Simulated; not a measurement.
# Ga2O2 under honeycomb AsN, AA': gap against applied field, fitted and tested on a withheld row

System: Ga2O2 under honeycomb AsN, AA', 2 O, 2 Ga, 1 N and 1 As in the cell. Cell as run: a = 3.030, b = 3.030, c = 25.570 Å, angles 90.0, 90.0, 120.0°, 6 atoms. From the study “Stack of Ga2O2 under honeycomb AsN, upper layer turned by 180° in a perpendicular field”.

Method: plane-wave DFT, PBE-D4, built-in PAW; response to a field along the normal, atoms held. The program's warnings: xc potential rough in thin density. Semilocal functionals give gaps that are too small, and excitons are not included. Spin-orbit coupling is left out.

The smaller of the gaps on the path and on the k-mesh, counted as 0 under 0.03 eV.

Computed values, one withheld:

```
applied field (V/Å)  gap (eV)
              -0.25    1.1912
              -0.03    1.4749
                  0    1.4975
               0.03    1.5164
               0.15         ?
               0.25    1.6164
```

Q: What gap should the row at applied field = 0.15 V/Å hold? Fit a suitable law to the other rows.

**Law.** A field shifts band edges to first order where they sit on different layers and to second order through mixing, so the gap is fitted as a parabola in the field. In symbols, E_g = c0 + c1 F + c2 F², with gap in eV.

**Fit.** Least squares on 5 rows gives c0 = 1.49716, c1 = 0.848147 and c2 = -1.49387.

```
applied field (V/Å)  computed      fit  computed − fit
              -0.25    1.1912  1.19176        -0.00056
              -0.03    1.4749  1.47037         0.00453
                  0    1.4975  1.49716         0.00034
               0.03    1.5164  1.52126        -0.00486
               0.25    1.6164  1.61583         0.00057
```

The linear term is 0.848 eV per V/Å and the quadratic one -1.49 eV per (V/Å)².

**Prediction.** At applied field = 0.15 V/Å the law predicts 1.59077 eV. The computed value is 1.5787 eV, 0.01207 below the prediction (0.8 % of it). The row lies between fitted rows, so this is an interpolation. The miss is 4 times the rms residual of the fit, 0.00300.

So the prediction fails: the law follows the fitted rows but not this one.

Wall times in the study that this comes from, which may hold more runs than are used here (PBE-D4, Ga2AsNO2, 6 atoms, k-mesh 18×18×1, cutoff 420 eV), all on 2 threads of Arm Neoverse V1, shared host:

| run | runs | wall time |
| --- | --- | --- |
| SCF, bands and DOS | 2 | 55 to 60 s each |
| SCF and bands | 4 | 29 to 30 s each |

[Logs are printed without paths, hosts, clocks, repeated set-up lines and the standing remarks that a program may print on its own settings, such as how far it seeks lower states.]

[Hosts, paths, dates, database ids (printed as entryN), source tags and the programs' standing remarks are cut or masked in the printed files.]

[Maps of the electrostatic potential energy from the program leave out the sawtooth potential of an applied field or a dipole correction, so their vacuum need not be flat; planar profiles and work functions include it.]
